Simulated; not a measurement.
# linear Pb chain under tension and compression

Does stretching change the magnetism or the channel count of the linear Pb chain?

Calculated with an electronic-structure code; DFT PBEsol, plane waves, PAW; relaxation of a chain's period, in the first sound run; inputs show where later runs differ.

Report form: the programs' logs are mostly left out.

### 1. The starting structure

The cell holds 1 atom: 1 Pb. Cell: a = 7.500 Å, b = 7.500 Å, c = 2.716 Å, α = 90.0°, β = 90.0°, γ = 90.0°. Vacuum lies along a and b. The structure's axis is c.

### 2. Relaxing the period

Band widths follow the bond lengths, so the chain is relaxed first. The atoms and the third cell vector are free; the box across stays fixed as vacuum. Moments are seeded so that a magnetic state can form if it lies lower. A Fermi-Dirac smearing is set since the result may be a metal. The pressure printed is a third of the stress's trace over the whole box, vacuum included; only the stress along the axis is relaxed.

input.yaml reads:

```yaml
crystal:
  lattice:
    - [7.5, 0.0, 0.0]
    - [0.0, 7.5, 0.0]
    - [0.0, 0.0, 2.7156]
  atoms:
    - { symbol: Pb, position: [0.5, 0.5, 0.0], spin: 0.5 }
magnetization:
  spin_polarized: true
kpoints:
  mp_grid: { grid: [1, 1, 30] }
scf:
  occupations: { method: fermi_dirac, width: 0.05 }
hamiltonian:
  xc: pbesol
relax:
  cell: { fix: [a, b, alpha, beta, gamma] }
  max_steps: 60
```

On the command line:

```
$ dft run input.yaml --threads 4 --pin off --max-ram 8192MiB --backend cpu --events-out ev --progress --plain --runs-dir out
```

Elapsed: 6.3 s, on 4 threads of Arm Neoverse V1, shared host; peak memory 0.41 GiB; 21 s of CPU time.

Step by step:

```
step  energy less that of the first step (eV)  largest force component (eV/Å)  pressure (GPa)  volume (Å³)
   1                                   0.0000                          0.0000            1.01       152.75
   2                                  -0.0422                          0.0000            0.20       159.31
   3                                  -0.0423                          0.0000            0.19       159.46
  4*                                  -0.0424                          0.0000            0.19       159.46
```

Relaxation steps marked * repeat the geometry before them on a plane-wave basis chosen anew for their cell, so energy and pressure can jump there.

```
cell as run  before  after  change
      c (Å)   2.716  2.835  +4.4 %
```

The relaxed structure:

```xyz
1
Lattice="7.5000 0.0000 0.0000 0.0000 7.5000 0.0000 0.0000 0.0000 2.8349" Properties=species:S:1:pos:R:3
Pb    3.7500    3.7500    0.0000
```

This step gave:

- energy at zero smearing: -11753.3959 eV
- cell length along the wire: 2.835 Å

The cell's length comes to 2.835 Å with no moment.

### 3. The chain at a fixed length, period over the relaxed period 0.88, k-mesh 1×1×33

This step: DFT PBEsol, plane waves, PAW; channels and complex bands of a perfect chain.

The period is set to 0.88 times the relaxed one: shorter bonds widen the bands.

The cell differs from the one that the last finished run ended in (c 2.835 → 2.495 Å).

input.yaml, the sections that differ from step 2:

```yaml
crystal:
  lattice:
    - [7.5, 0.0, 0.0]
    - [0.0, 7.5, 0.0]
    - [0.0, 0.0, 2.494673154]
  atoms:
    - { symbol: Pb, position: [0.5, 0.5, 0.0], spin: 0.5 }
kpoints:
  mp_grid: { grid: [1, 1, 33] }
output:
  transmission:
    e_range: [-2, 2]
    de: 0.035
    kmesh: [1, 1]
    reduced_basis: true
    leads: [[0, 0]]
  stress: true
# magnetization, scf, hamiltonian: as in step 2
# relax: removed
```

Run time: 31 s. Hardware: 4 threads; peak memory 0.52 GiB; 1.8 min of CPU time.

Numbers from this step:

| Item | Value |
| --- | --- |
| energy at zero smearing | -11752.8921 eV |
| channels at the energy nearest the Fermi level, spin up | 3 |
| channels at the energy nearest the Fermi level, spin down | 3 |
| conductance of the lead as this run defines it | 3.000 G₀ |
| band gap | 0 eV |

Table of open channels of the lead by energy, zero at the Fermi level:

```
energy (eV)  spin up  spin down
     -2.000        1          1
     -1.895        1          1
     -1.790        1          1
     -1.685        1          1
     -1.615        1          1
     -1.510        1          1
     -1.405        3          3
     -1.300        3          3
     -1.195        3          3
     -1.090        3          3
     -0.985        3          3
     -0.915        3          3
     -0.810        3          3
     -0.705        3          3
     -0.600        3          3
     -0.495        3          3
     -0.390        3          3
     -0.285        3          3
     -0.215        3          3
     -0.110        3          3
     -0.005        3          3
      0.100        3          3
      0.205        3          3
      0.310        3          3
      0.415        3          3
      0.485        3          3
      0.590        3          3
      0.695        3          3
      0.800        3          3
      0.905        3          3
      1.010        3          3
      1.115        3          3
      1.185        3          3
      1.290        3          3
      1.395        3          3
      1.500        3          3
      1.605        3          3
      1.710        3          3
      1.815        3          3
      1.885        3          3
```

At the computed energy nearest the Fermi level there are 3 spin-up and 3 spin-down channels, and the thermal average gives 3.00 G₀.

### 4. The chain at a fixed length, period over the relaxed period 0.92, k-mesh 1×1×31

The period is set to 0.92 times the relaxed one: shorter bonds widen the bands.

The cell differs from the one that the last finished run ended in (c 2.495 → 2.608 Å).

input.yaml: that of step 3 with these lines changed.

```diff
@@ -4,3 +4,3 @@
     - [0.0, 7.5, 0.0]
-    - [0.0, 0.0, 2.494673154]
+    - [0.0, 0.0, 2.6080673883]
   atoms:
@@ -10,3 +10,3 @@
 kpoints:
-  mp_grid: { grid: [1, 1, 33] }
+  mp_grid: { grid: [1, 1, 31] }
 scf:
```

Wall time 27 s (4 threads); peak memory 0.52 GiB.

At the computed energy nearest the Fermi level there are 3 spin-up and 3 spin-down channels, and the thermal average gives 3.00 G₀.

### 5. At a set period, period over the relaxed period 0.96, k-mesh 1×1×30

The period is set to 0.96 times the relaxed one: shorter bonds widen the bands.

input.yaml: that of step 4 with these lines changed.

```diff
@@ -4,3 +4,3 @@
     - [0.0, 7.5, 0.0]
-    - [0.0, 0.0, 2.6080673883]
+    - [0.0, 0.0, 2.7214616225]
   atoms:
@@ -10,3 +10,3 @@
 kpoints:
-  mp_grid: { grid: [1, 1, 31] }
+  mp_grid: { grid: [1, 1, 30] }
 scf:
```

The job ended after 25 s (4 threads; peak memory 0.49 GiB; 85 s of CPU time).

At the computed energy nearest the Fermi level there are 3 spin-up and 3 spin-down channels, and the thermal average gives 3.00 G₀.

### 6. The chain at a fixed length, period over the relaxed period 1, k-mesh 1×1×29

The period is set to 1.0 times the relaxed one, as the point of reference.

input.yaml: that of step 5 with these lines changed.

```diff
@@ -4,3 +4,3 @@
     - [0.0, 7.5, 0.0]
-    - [0.0, 0.0, 2.7214616225]
+    - [0.0, 0.0, 2.8348558568]
   atoms:
@@ -10,3 +10,3 @@
 kpoints:
-  mp_grid: { grid: [1, 1, 30] }
+  mp_grid: { grid: [1, 1, 29] }
 scf:
```

Wall time 21 s (4 threads); peak memory 0.41 GiB.

At the computed energy nearest the Fermi level there are 3 spin-up and 3 spin-down channels, and the thermal average gives 3.00 G₀.

### 7. The chain at a fixed length, period over the relaxed period 1.04, k-mesh 1×1×28

The period is set to 1.04 times the relaxed one: longer bonds narrow the bands.

The cell differs from the one that the last finished run ended in (c 2.835 → 2.948 Å).

input.yaml: that of step 6 with these lines changed.

```diff
@@ -4,3 +4,3 @@
     - [0.0, 7.5, 0.0]
-    - [0.0, 0.0, 2.8348558568]
+    - [0.0, 0.0, 2.9482500911]
   atoms:
@@ -10,3 +10,3 @@
 kpoints:
-  mp_grid: { grid: [1, 1, 29] }
+  mp_grid: { grid: [1, 1, 28] }
 scf:
```

The job ended after 18 s (4 threads; peak memory 0.41 GiB; 62 s of CPU time).

At the computed energy nearest the Fermi level there are 3 spin-up and 3 spin-down channels, and the thermal average gives 3.00 G₀. The change of length costs 0.034 eV a cell and leaves no moment.

### 8. At a set period, period over the relaxed period 1.08, k-mesh 1×1×27

The period is set to 1.08 times the relaxed one: longer bonds narrow the bands.

The cell differs from the one that the last finished run ended in (c 2.948 → 3.062 Å).

input.yaml: that of step 7 with these lines changed.

```diff
@@ -4,3 +4,3 @@
     - [0.0, 7.5, 0.0]
-    - [0.0, 0.0, 2.9482500911]
+    - [0.0, 0.0, 3.0616443254]
   atoms:
@@ -10,3 +10,3 @@
 kpoints:
-  mp_grid: { grid: [1, 1, 28] }
+  mp_grid: { grid: [1, 1, 27] }
 scf:
```

It took 19 s on 4 threads; peak memory 0.42 GiB.

At the computed energy nearest the Fermi level there are 3 spin-up and 3 spin-down channels, and the thermal average gives 3.00 G₀. The change of length costs 0.091 eV a cell and leaves no moment.

### 9. At a set period, period over the relaxed period 1.13, k-mesh 1×1×25

The period is set to 1.13 times the relaxed one: longer bonds narrow the bands.

The cell differs from the one that the last finished run ended in (c 3.062 → 3.203 Å).

input.yaml: that of step 8 with these lines changed.

```diff
@@ -4,3 +4,3 @@
     - [0.0, 7.5, 0.0]
-    - [0.0, 0.0, 3.0616443254]
+    - [0.0, 0.0, 3.2033871182]
   atoms:
@@ -10,3 +10,3 @@
 kpoints:
-  mp_grid: { grid: [1, 1, 27] }
+  mp_grid: { grid: [1, 1, 25] }
 scf:
```

Run time: 19 s. Hardware: 4 threads; peak memory 0.42 GiB.

At the computed energy nearest the Fermi level there are 3 spin-up and 3 spin-down channels, and the thermal average gives 3.00 G₀. The change of length costs 0.219 eV a cell and leaves no moment.

### 10. The chain at a fixed length, period over the relaxed period 1.2, k-mesh 1×1×24

The period is set to 1.2 times the relaxed one: longer bonds narrow the bands.

The cell differs from the one that the last finished run ended in (c 3.203 → 3.402 Å).

input.yaml: that of step 9 with these lines changed.

```diff
@@ -4,3 +4,3 @@
     - [0.0, 7.5, 0.0]
-    - [0.0, 0.0, 3.2033871182]
+    - [0.0, 0.0, 3.4018270282]
   atoms:
@@ -10,3 +10,3 @@
 kpoints:
-  mp_grid: { grid: [1, 1, 25] }
+  mp_grid: { grid: [1, 1, 24] }
 scf:
```

It took 25 s on 4 threads; peak memory 0.44 GiB; 83 s of CPU time.

At the computed energy nearest the Fermi level there are 3 spin-up and 3 spin-down channels, and the thermal average gives 3.00 G₀. The change of length costs 0.439 eV a cell and leaves no moment.

### 11. The chain at a fixed length, period over the relaxed period 1.3, k-mesh 1×1×22

The period is set to 1.3 times the relaxed one: longer bonds narrow the bands.

The cell differs from the one that the last finished run ended in (c 3.402 → 3.685 Å).

input.yaml: that of step 10 with these lines changed.

```diff
@@ -4,3 +4,3 @@
     - [0.0, 7.5, 0.0]
-    - [0.0, 0.0, 3.4018270282]
+    - [0.0, 0.0, 3.6853126139]
   atoms:
@@ -10,3 +10,3 @@
 kpoints:
-  mp_grid: { grid: [1, 1, 24] }
+  mp_grid: { grid: [1, 1, 22] }
 scf:
```

Elapsed: 24 s, on 4 threads; peak memory 0.44 GiB; 80 s of CPU time.

Table of open channels of the lead by energy, zero at the Fermi level:

```
energy (eV)  spin up  spin down
      -2.00        0          0
      -1.90        0          0
      -1.79        1          0
      -1.69        1          0
      -1.58        1          0
      -1.48        1          0
      -1.37        1          0
      -1.23        1          1
      -1.12        1          1
      -1.02        1          1
      -0.92        1          1
      -0.81        1          1
      -0.70        3          1
      -0.60        3          1
      -0.49        3          1
      -0.39        3          1
      -0.28        3          1
      -0.18        3          1
      -0.07        3          1
      -0.01        3          1
       0.07        3          1
       0.17        3          1
       0.28        3          3
       0.38        3          3
       0.48        3          3
       0.59        3          3
       0.69        1          3
       0.80        1          3
       0.91        1          3
       1.01        1          3
       1.11        1          3
       1.22        1          3
       1.36        1          3
       1.47        1          3
       1.57        1          3
       1.68        1          1
       1.78        1          1
       1.89        1          1
       1.99        1          1
```

At the computed energy nearest the Fermi level there are 3 spin-up and 1 spin-down channels, and the thermal average gives 2.00 G₀. The change of length costs 0.729 eV a cell and leaves an absolute moment of 1.26 μB a cell.

Between step 3 and this run (period over the relaxed period 1.3 and k-mesh 1×1×22) the value for the conductance of the lead as this run defines it moves from 3.00 G₀ to 2.00 G₀ (-33 %).

### 12. Side by side

Times are for 4 threads of Arm Neoverse V1, shared host. Results by setting:

```
no.  period over the relaxed period  conductance of the lead as this run defines it (G₀)  absolute moment (μB)  energy at zero smearing less the lowest (eV)  time  memory (GiB)
  1                            0.88                                                3.000                     0                                        0.5107  31 s          0.52
  2                            0.92                                                3.000                     0                                        0.2000  27 s          0.52
  3                            0.96                                                3.000                     0                                       0.04293  25 s          0.49
  4                               1                                                3.000                     0                                             0  21 s          0.41
  5                            1.04                                                3.000                     0                                       0.03439  18 s          0.41
  6                            1.08                                                3.000                     0                                       0.09132  19 s          0.42
  7                            1.13                                                3.000                     0                                        0.2186  19 s          0.42
  8                             1.2                                                3.000                     0                                        0.4390  25 s          0.44
  9                             1.3                                                2.001                 1.256                                        0.7293  24 s          0.44
```

### 13. A repeat with changed settings: hamiltonian.dispersion = "d4" and accuracy = "high"

This step: DFT PBEsol, plane waves, PAW; channels and complex bands of a perfect chain; changed: hamiltonian.dispersion = "d4", accuracy = "high".

The atoms of the run at the relaxed period are kept and the input is varied, to see whether the result depends on it.

input.yaml, the sections that differ from step 11:

```yaml
crystal:
  lattice:
    - [7.5, 0.0, 0.0]
    - [0.0, 7.5, 0.0]
    - [0.0, 0.0, 2.8348558568]
  atoms:
    - { symbol: Pb, position: [0.5, 0.5, 0.0], spin: 0.5 }
kpoints:
  mp_grid: { grid: [1, 1, 29] }
hamiltonian:
  xc: pbesol
  dispersion: d4
accuracy: high
# magnetization, scf, output: as in step 11
```

Run time: 21 s. Hardware: 4 threads; peak memory 0.42 GiB.

This step gave:

* energy at zero smearing: -11753.4500 eV
* channels at the energy nearest the Fermi level, spin down: 3
* conductance of the lead as this run defines it: 3.000 G₀

Open channels of the lead against energy, zero at the Fermi level:

```
energy (eV)  spin up  spin down
      -2.00        1          1
      -1.90        1          1
      -1.79        1          1
      -1.69        1          1
      -1.58        1          1
      -1.48        1          1
      -1.37        1          1
      -1.23        1          1
      -1.12        1          1
      -1.02        1          1
      -0.92        1          1
      -0.81        1          1
      -0.70        3          3
      -0.60        3          3
      -0.49        3          3
      -0.39        3          3
      -0.28        3          3
      -0.18        3          3
      -0.07        3          3
      -0.01        3          3
       0.07        3          3
       0.17        3          3
       0.28        3          3
       0.38        3          3
       0.48        3          3
       0.59        3          3
       0.69        3          3
       0.80        3          3
       0.91        3          3
       1.01        3          3
       1.11        3          3
       1.22        3          3
       1.36        3          3
       1.47        3          3
       1.57        3          3
       1.68        3          3
       1.78        3          3
       1.89        3          3
       1.99        3          3
```

It took 21 s against 21 s for the run it varies, and the conductance is 3.00 G₀ against 3.00 G₀.

The channels at the energy nearest the Fermi level, spin up, channels at the energy nearest the Fermi level, spin down and conductance of the lead as this run defines it stay within 0.2 % plus 0.001 of the run it varies.

Against step 6 (now other accuracy preset), the conductance of the lead as this run defines it stays at 3.00 G₀ and the pressure goes from 0.342 GPa to 0.286 GPa. The starting moments have collapsed: the run ends non-magnetic.

### 14. Outcome

```
relaxed cell length              : 2.835 Å
conductance at period × 0.88     : 3.00 G₀
conductance at period × 1.0      : 3.00 G₀
conductance at period × 1.13     : 3.00 G₀
conductance at period × 1.3      : 2.00 G₀
absolute moment at period × 0.88 : 0 μB
absolute moment at period × 1.0  : 0 μB
absolute moment at period × 1.3  : 1.26 μB
```

In these runs no moment survives at the shortest period, and one is present from a factor of 1.3 on: longer bonds narrow the bands, which favours exchange splitting. The conductance goes from 3.00 G₀ at the shortest period to 2.00 G₀ at the longest, while the magnetic state changes too. Transport is coherent and elastic here: the atoms are frozen, so scattering by vibrations plays no part. Spin-orbit coupling is left out, which matters for the bands of heavy atoms. No search over magnetic orders was made; another may lie lower. For the perfect chain only parallel moments were started; its antiparallel and spiral orders were not tested. The lead's cell of one atom keeps the chain straight and evenly spaced; a zigzag or dimerised form may lie lower.

[Logs are printed without paths, hosts, clocks, repeated set-up lines and the standing remarks that a program may print on its own settings, such as how far it seeks lower states.]

[Hosts, paths, dates, database ids (printed as entryN), source tags and the programs' standing remarks are cut or masked in the printed files.]
